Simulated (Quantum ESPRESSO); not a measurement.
# ZrN(001): a series in the number of layers, part 3 of 8

Wanted: a table for ZrN(001) against the number of layers, and what can be fitted to it.

Quantum ESPRESSO 7.5; plane-wave DFT, PBE, GBRV ultrasoft pseudopotentials.

So far. Step 2 (Variable-cell relaxation of the reference):  The last row is no step: it is a fresh SCF in the final cell with a new plane-wave basis, +0 meV from the row before.

## (4) Relaxing the ions, 3 layers

What the set-up leaves free in this member is relaxed.

System of this step: ZrN(001), 3 layers. The cell holds 6 atoms: 3 Zr and 3 N. Its edges and angles: a = 3.247 Å, b = 3.247 Å, c = 20.589 Å, α = 90.0°, β = 90.0°, γ = 90.0°. It derives from ZrN. Vacuum lies along c.

Input file m0.relax.in:

```
&control
  prefix = 'm0.relax'
  outdir = './out'
  pseudo_dir = './pseudo'
  nstep = 40
  forc_conv_thr = 0.001
  calculation = 'relax'
/
&system
  ibrav = 0
  nat = 6
  ntyp = 2
  ecutwfc = 40
  ecutrho = 200
  occupations = 'smearing'
  smearing = 'mv'
  degauss = 0.02
/
&electrons
  conv_thr = 1e-08
  mixing_beta = 0.4
  electron_maxstep = 120
  mixing_mode = 'local-TF'
/
&ions
/
ATOMIC_SPECIES
  Zr  91.2240  zr_pbe_v1.uspp.F.UPF
  N   14.0070  n_pbe_v1.2.uspp.F.UPF
CELL_PARAMETERS angstrom
  3.24679506600000 0.00000000000000 0.00000000000000
  0.00000000000000 3.24679506600000 0.00000000000000
  0.00000000000000 0.00000000000000 20.58864194817392
ATOMIC_POSITIONS crystal
  Zr  0.000000000000 0.000000000000 0.388349514563
  N   0.500000000000 0.500000000000 0.388349514563
  Zr  0.500000000000 0.500000000000 0.500000000000
  N   0.000000000000 0.000000000000 0.500000000000
  Zr  0.000000000000 0.000000000000 0.611650485437
  N   0.500000000000 0.500000000000 0.611650485437
K_POINTS automatic
  10 10 1 0 0 0
```

The run is started by

```sh
> OMP_NUM_THREADS=1 mpirun -n 4 pw.x -nk 4 -in m0.relax.in > m0.relax.out
```

The log of the run:

```text
[banner, memory and clock lines left out]
Program PWSCF v.7.5 starts

          URL

     Message from routine setup:
     using ibrav=0 with symmetry is DISCOURAGED, use correct ibrav instead

     G-vector sticks info

     bravais-lattice index     =            0
     lattice parameter (alat)  =       6.1356  a.u.
     unit-cell volume          =    1464.6507 (a.u.)^3
     number of atoms/cell      =            6
     number of atomic types    =            2
     number of electrons       =        51.00
     number of Kohn-Sham states=           31
     kinetic-energy cutoff     =      40.0000  Ry
     charge density cutoff     =     200.0000  Ry
     scf convergence threshold =      1.0E-08
     mixing beta               =       0.4000
     number of iterations used =            8  local-TF  mixing
     energy convergence thresh.=      1.0E-04
     force convergence thresh. =      1.0E-03
     Exchange-correlation= SLA  PW   PBE  PBE
                           (   1   4   3   4   0   0   0)
     nstep                     =           40

     celldm(1)=   6.135553  celldm(2)=   0.000000  celldm(3)=   0.000000
     celldm(4)=   0.000000  celldm(5)=   0.000000  celldm(6)=   0.000000

     crystal axes: (cart. coord. in units of alat)
               a(1) = (   1.000000   0.000000   0.000000 )
               a(2) = (   0.000000   1.000000   0.000000 )
               a(3) = (   0.000000   0.000000   6.341220 )

     reciprocal axes: (cart. coord. in units 2 pi/alat)
               b(1) = (  1.000000  0.000000  0.000000 )
               b(2) = (  0.000000  1.000000  0.000000 )
               b(3) = (  0.000000  0.000000  0.157698 )

     PseudoPot. # 1 for Zr read from file:
     ./pseudo/zr_pbe_v1.uspp.F.UPF
     Pseudo is Ultrasoft + core correction, Zval = 12.0
     Generated by new atomic code, or converted to UPF format
     Using radial grid of  887 points,  6 beta functions with:
                l(1) =   0
                l(2) =   0
                l(3) =   1
                l(4) =   1
                l(5) =   2
                l(6) =   2
     Q(r) pseudized with  6 coefficients,  rinner =    1.200   1.200   1.200
                                                       1.200   1.200

     PseudoPot. # 2 for N  read from file:
     ./pseudo/n_pbe_v1.2.uspp.F.UPF
     Pseudo is Ultrasoft + core correction, Zval =  5.0
     Generated by new atomic code, or converted to UPF format
     Using radial grid of  729 points,  4 beta functions with:
                l(1) =   0
                l(2) =   0
                l(3) =   1
                l(4) =   1
     Q(r) pseudized with  8 coefficients,  rinner =    0.900   0.900   0.900

     atomic species   valence    mass     pseudopotential
     Zr               12.00    91.22400     Zr( 1.00)
     N                 5.00    14.00700     N ( 1.00)

     16 Sym. Ops., with inversion, found

   Cartesian axes

     site n.     atom                  positions (alat units)
         1        Zr     tau(   1) = (   0.0000000   0.0000000   2.4626097  )
         2        N      tau(   2) = (   0.5000000   0.5000000   2.4626097  )
         3        Zr     tau(   3) = (   0.5000000   0.5000000   3.1706100  )
         4        N      tau(   4) = (   0.0000000   0.0000000   3.1706100  )
         5        Zr     tau(   5) = (   0.0000000   0.0000000   3.8786103  )
         6        N      tau(   6) = (   0.5000000   0.5000000   3.8786103  )

     number of k points=    21  Marzari-Vanderbilt smearing, width (Ry)=  0.0200
                       cart. coord. in units 2pi/alat
        k(    1) = (   0.0000000   0.0000000   0.0000000), wk =   0.0200000
        k(    2) = (   0.0000000   0.1000000   0.0000000), wk =   0.0800000
        k(    3) = (   0.0000000   0.2000000   0.0000000), wk =   0.0800000
        k(    4) = (   0.0000000   0.3000000   0.0000000), wk =   0.0800000
        k(    5) = (   0.0000000   0.4000000   0.0000000), wk =   0.0800000
        k(    6) = (   0.0000000  -0.5000000   0.0000000), wk =   0.0400000
        k(    7) = (   0.1000000   0.1000000   0.0000000), wk =   0.0800000
        k(    8) = (   0.1000000   0.2000000   0.0000000), wk =   0.1600000
        k(    9) = (   0.1000000   0.3000000   0.0000000), wk =   0.1600000
        k(   10) = (   0.1000000   0.4000000   0.0000000), wk =   0.1600000
        k(   11) = (   0.1000000  -0.5000000   0.0000000), wk =   0.0800000
        k(   12) = (   0.2000000   0.2000000   0.0000000), wk =   0.0800000
        k(   13) = (   0.2000000   0.3000000   0.0000000), wk =   0.1600000
        k(   14) = (   0.2000000   0.4000000   0.0000000), wk =   0.1600000
        k(   15) = (   0.2000000  -0.5000000   0.0000000), wk =   0.0800000
        k(   16) = (   0.3000000   0.3000000   0.0000000), wk =   0.0800000
        k(   17) = (   0.3000000   0.4000000   0.0000000), wk =   0.1600000
        k(   18) = (   0.3000000  -0.5000000   0.0000000), wk =   0.0800000
        k(   19) = (   0.4000000   0.4000000   0.0000000), wk =   0.0800000
        k(   20) = (   0.4000000  -0.5000000   0.0000000), wk =   0.0800000
        k(   21) = (  -0.5000000  -0.5000000   0.0000000), wk =   0.0200000

     Dense  grid:    69951 G-vectors     FFT dimensions: (  27,  27, 180)

     Smooth grid:    50197 G-vectors     FFT dimensions: (  25,  25, 160)

     Initial potential from superposition of free atoms

     starting charge      50.9935, renormalised to      51.0000

     negative rho (up, down):  1.852E-01 0.000E+00
     Starting wfcs are   51 randomized atomic wfcs

     per-process dynamical memory:    69.9 Mb

     Self-consistent Calculation

     iteration #  1     ecut=    40.00 Ry     beta= 0.40
     Davidson diagonalization with overlap
     ethr =  1.00E-02,  avg # of iterations =  2.0

     negative rho (up, down):  1.841E-01 0.000E+00

     total energy              =    -358.54542842 Ry
     estimated scf accuracy    <       2.85675576 Ry

     iteration #  2     ecut=    40.00 Ry     beta= 0.40
     Davidson diagonalization with overlap
     ethr =  5.60E-03,  avg # of iterations =  1.5

     negative rho (up, down):  1.858E-01 0.000E+00

     total energy              =    -358.39698230 Ry
     estimated scf accuracy    <       1.04665361 Ry

     iteration #  3     ecut=    40.00 Ry     beta= 0.40
     Davidson diagonalization with overlap
     ethr =  2.05E-03,  avg # of iterations =  2.4

     negative rho (up, down):  1.914E-01 0.000E+00

     total energy              =    -358.51414826 Ry
     estimated scf accuracy    <       0.29430223 Ry

     iteration #  4     ecut=    40.00 Ry     beta= 0.40
[...]
estimated scf accuracy    <       0.00000134 Ry

     iteration #  3     ecut=    40.00 Ry     beta= 0.40
     Davidson diagonalization with overlap
     ethr =  2.62E-09,  avg # of iterations =  2.9

     negative rho (up, down):  1.919E-01 0.000E+00

     total energy              =    -358.52231476 Ry
     estimated scf accuracy    <       0.00000008 Ry

     iteration #  4     ecut=    40.00 Ry     beta= 0.40
     Davidson diagonalization with overlap
     ethr =  1.48E-10,  avg # of iterations =  3.0

     negative rho (up, down):  1.919E-01 0.000E+00

     total energy              =    -358.52231474 Ry
     estimated scf accuracy    <       0.00000002 Ry

     iteration #  5     ecut=    40.00 Ry     beta= 0.40
     Davidson diagonalization with overlap
     ethr =  4.28E-11,  avg # of iterations =  2.8

     negative rho (up, down):  1.919E-01 0.000E+00

     total energy              =    -358.52231475 Ry
     estimated scf accuracy    <          8.6E-09 Ry

     iteration #  6     ecut=    40.00 Ry     beta= 0.40
     Davidson diagonalization with overlap
     ethr =  1.68E-11,  avg # of iterations =  3.3

     negative rho (up, down):  1.919E-01 0.000E+00

     total energy              =    -358.52231476 Ry
     estimated scf accuracy    <          4.6E-09 Ry

     iteration #  7     ecut=    40.00 Ry     beta= 0.40
     Davidson diagonalization with overlap
     ethr =  8.93E-12,  avg # of iterations =  3.7

     negative rho (up, down):  1.919E-01 0.000E+00

     total energy              =    -358.52231476 Ry
     estimated scf accuracy    <          8.4E-09 Ry

     iteration #  8     ecut=    40.00 Ry     beta= 0.40
     Davidson diagonalization with overlap
     ethr =  8.93E-12,  avg # of iterations =  2.3

     negative rho (up, down):  1.919E-01 0.000E+00

     total energy              =    -358.52231476 Ry
     estimated scf accuracy    <          3.4E-09 Ry

     iteration #  9     ecut=    40.00 Ry     beta= 0.40
     Davidson diagonalization with overlap
     ethr =  6.68E-12,  avg # of iterations =  3.6

     negative rho (up, down):  1.919E-01 0.000E+00

     total energy              =    -358.52231477 Ry
     estimated scf accuracy    <          1.1E-09 Ry

     iteration # 10     ecut=    40.00 Ry     beta= 0.40
     Davidson diagonalization with overlap
     ethr =  2.11E-12,  avg # of iterations =  2.6

     negative rho (up, down):  1.919E-01 0.000E+00

     total energy              =    -358.52231477 Ry
     estimated scf accuracy    <          3.7E-10 Ry

     iteration # 11     ecut=    40.00 Ry     beta= 0.40
     Davidson diagonalization with overlap
     ethr =  7.33E-13,  avg # of iterations =  3.2

     negative rho (up, down):  1.919E-01 0.000E+00

     End of self-consistent calculation

          k = 0.0000 0.0000 0.0000 (  6263 PWs)   bands (ev):

   -45.3187 -45.2966 -44.9352 -23.7798 -23.6536 -23.1913 -23.1913 -23.0832
   -23.0832 -22.8836 -22.8155 -22.8155 -11.7342 -10.6442 -10.3899  -1.1161
    -0.0824   0.6097   0.6097   0.8198   1.1093   1.9510   1.9510   2.1527
     2.1527   2.4405   3.7758   4.5107   4.5107   4.6257   5.6303

          k = 0.0000 0.1000 0.0000 (  6251 PWs)   bands (ev):

   -45.3125 -45.2923 -44.9325 -23.7656 -23.6826 -23.2302 -23.1842 -23.1767
   -23.0760 -22.8664 -22.8444 -22.8150 -11.6172 -10.5314 -10.2782  -1.1689
    -0.3571   0.1841   0.2980   0.7575   1.1626   1.2088   1.5823   1.7761
     2.2037   3.1193   4.2005   4.4815   4.6018   4.7042   5.7806

          k = 0.0000 0.2000 0.0000 (  6246 PWs)   bands (ev):

   -45.2962 -45.2811 -44.9258 -23.7705 -23.7319 -23.3747 -23.3364 -23.1369
   -23.0570 -22.9752 -22.8152 -22.8093 -11.3065 -10.2284  -9.9782  -1.3445
    -1.2540  -0.3706  -0.0594   0.1622   0.3640   0.6875   0.8340   1.0219
     3.1190   4.0261   4.5934   4.8701   4.9373   5.1019   6.1523

          k = 0.0000 0.3000 0.0000 (  6264 PWs)   bands (ev):

   -45.2758 -45.2672 -44.9176 -23.8961 -23.7261 -23.5304 -23.4877 -23.0826
   -23.0581 -23.0333 -22.8200 -22.8038 -10.9081  -9.8327  -9.5863  -2.1851
    -1.6975  -1.0248  -0.7430  -0.5883  -0.0355   0.1316   0.3165   0.4928
     4.4393   4.5758   5.2978   5.3195   5.5158   6.2798   6.6333

          k = 0.0000 0.4000 0.0000 (  6250 PWs)   bands (ev):

   -45.2590 -45.2559 -44.9112 -24.0048 -23.8103 -23.6243 -23.5489 -23.0932
   -23.0318 -23.0141 -22.8306 -22.8135 -10.5671  -9.4880  -9.2441  -2.8652
    -2.1480  -1.4707  -1.4266  -0.9580  -0.3380  -0.1651  -0.1558   0.3344
     5.0432   5.7059   5.8459   5.9940   6.5880   6.9205   7.3185

          k = 0.0000-0.5000 0.0000 (  6232 PWs)   bands (ev):

   -45.2525 -45.2515 -44.9088 -24.0470 -23.8571 -23.6784 -23.5380 -23.1015
   -23.0094 -23.0067 -22.8377 -22.8197 -10.4306  -9.3486  -9.1051  -3.1169
    -2.3536  -1.6855  -1.6268  -1.0587  -0.5012  -0.3203  -0.2115   0.2730
     5.4060   5.9604   6.2745   6.2985   6.7985   7.1836   7.2348

          k = 0.1000 0.1000 0.0000 (  6237 PWs)   bands (ev):

   -45.3065 -45.2880 -44.9298 -23.7514 -23.7016 -23.2442 -23.2128 -23.1974
   -23.1262 -22.8763 -22.8517 -22.8191 -11.5158 -10.4332 -10.1805  -1.2109
    -0.6610  -0.0316   0.1370   0.6881   0.9238   1.0268   1.1848   1.2918
     2.7230   3.6319   4.1818   4.6045   4.7892   4.9574   5.9382

          k = 0.1000 0.2000 0.0000 (  6226 PWs)   bands (ev):

   -45.2907 -45.2769 -44.9226 -23.7681 -23.7171 -23.3702 -23.3418 -23.1898
   -23.1249 -22.9669 -22.8594 -22.7968 -11.2502 -10.1728  -9.9218  -1.4592
    -1.3617  -0.4327  -0.0170  -0.0140   0.1435   0.6727   0.7870   0.9994
     3.5661   3.8246   4.6444   5.0346   5.4034   5.4245   6.3366

          k = 0.1000 0.3000 0.0000 (  6276 PWs)   bands (ev):

   -45.2709 -45.2630 -44.9139 -23.8772 -23.7066 -23.5221 -23.4880 -23.1704
   -23.0968 -23.0262 -22.8650 -22.8008 -10.9194  -9.8424  -9.5939  -2.2166
    -1.6700  -0.9735  -0.6847  -0.6225  -0.0695   0.2302   0.4957   0.5471
     3.8961   4.7254   5.4027   5.7257   5.9354   6.4746   6.4994

          k = 0.1000 0.4000 0.0000 (  6274 PWs)   bands (ev):

   -45.2547 -45.2518 -44.9070 -23.9786 -23.7853 -23.6200 -23.5432 -23.1573
   -23.0696 -23.0269 -22.8767 -22.8185 -10.6469  -9.5650  -9.3185  -2.7260
    -2.0241  -1.4054  -1.2096  -0.8918  -0.2161  -0.2159   0.1175   0.4053
     4.2515   5.6936   5.8461   6.1491   6.5602   6.7722   6.9909

          k = 0.1000-0.5000 0.0000 (  6248 PWs)   bands (ev):

   -45.2484 -45.2475 -44.9044 -24.0189 -23.8309 -23.6724 -23.5329 -23.1529
   -23.0579 -23.0174 -22.8844 -22.8285 -10.5410  -9.4560  -9.2101  -2.9050
    -2.1745  -1.5647  -1.3976  -0.9598  -0.3912  -0.3162   0.0132   0.3482
     4.6173   5.3456   5.8965   6.8138   6.9338   7.1740   7.5516

          k = 0.2000 0.2000 0.0000 (  6245 PWs)   bands (ev):

   -45.2762 -45.2658 -44.9143 -23.7779 -23.6804 -23.3913 -23.3813 -23.2850
   -23.2376 -22.9704 -22.9452 -22.7917 -11.1123 -10.0347  -9.7821  -1.8848
    -1.4383  -0.4884  -0.3967  -0.3743   0.0267   0.6788   0.6928   0.9774
     3.2828   4.4522   5.3030   5.4991   5.9582   6.0263   6.4553

          k = 0.2000 0.3000 0.0000 (  6259 PWs)   bands (ev):

   -45.2582 -45.2522 -44.9041 -23.8318 -23.6559 -23.5004 -23.4990 -23.3140
   -23.2426 -23.0244 -22.9667 -22.8102 -10.9611  -9.8791  -9.6258  -2.2094
    -1.5801  -0.8222  -0.6355  -0.6222   0.0400   0.4348   0.6734   0.7698
     3.0534   5.3486   5.6667   5.6767   6.1290   6.4458   6.6284

          k = 0.2000 0.4000 0.0000 (  6252 PWs)   bands (ev):

   -45.2434 -45.2411 -44.8959 -23.9074 -23.7164 -23.6165 -23.5281 -23.2963
   -23.2079 -23.0438 -22.9856 -22.8398 -10.8546  -9.7660  -9.5132  -2.3270
    -1.6926  -1.1071  -0.7801  -0.6801  -0.0322   0.0934   0.5199   0.5922
     3.2418   4.8028   5.5335   6.3247   6.7422   7.0201   7.2140

          k = 0.2000-0.5000 0.0000 (  6252 PWs)   bands (ev):

   -45.2377 -45.2368 -44.8928 -23.9416 -23.7583 -23.6637 -23.5196 -23.2817
   -23.1899 -23.0455 -22.9966 -22.8553 -10.8177  -9.7260  -9.4736  -2.3291
    -1.7267  -1.2522  -0.7851  -0.6440  -0.1352  -0.1005   0.4370   0.5466
     3.5515   4.2731   5.5771   6.5588   6.7103   7
[key lines of the parts left out:]
the Fermi energy is     4.4556 ev
convergence has been achieved in  11 iterations
```

The job ended after 3.9 min (4 MPI ranks of Arm Neoverse V1, shared host; peak memory 0.6 GiB; 16 min of CPU time).

Relaxation path:

```tsv
step	energy less that of the first step (eV)	largest force (eV/Å)
1	0.0000	1.4594
2	-0.1080	1.2871
3	-0.2079	1.0190
4	-0.3028	0.4008
5	-0.3128	0.2424
6	-0.3157	0.0420
7	-0.3158	0.0263
8	-0.3158	0.0189
```

The atoms that moved most (Å):

```tsv
atom	dx	dy	dz	length
Zr1	0.000	0.000	0.135	0.135
Zr5	0.000	0.000	-0.135	0.135
N6	0.000	0.000	0.078	0.078
N2	0.000	0.000	-0.078	0.078
```

Final coordinates:

```xyz
6
Lattice="3.2468 0.0000 0.0000 0.0000 3.2468 0.0000 0.0000 0.0000 20.5886" Properties=species:S:1:pos:R:3
Zr    0.0000    0.0000    8.1304
N     1.6234    1.6234    7.9180
Zr    1.6234    1.6234   10.2943
N     0.0000    0.0000   10.2943
Zr    0.0000    0.0000   12.4582
N     1.6234    1.6234   12.6706
```

The relaxation lowers the energy by 53 meV an atom.

This step gave:

```
free energy  : -4877.9446 eV
Fermi energy : 4.453 eV
```

(Part 3 of 8 ends here.)

[Logs are printed without paths, hosts, clocks, repeated set-up lines and the standing remarks that a program may print on its own settings, such as how far it seeks lower states.]

[Hosts, paths, dates, database ids (printed as entryN), source tags and the programs' standing remarks are cut or masked in the printed files.]

[Maps of the electrostatic potential energy from the unnamed code leave out the sawtooth potential of an applied field or a dipole correction, so their vacuum need not be flat; planar profiles and work functions include it.]
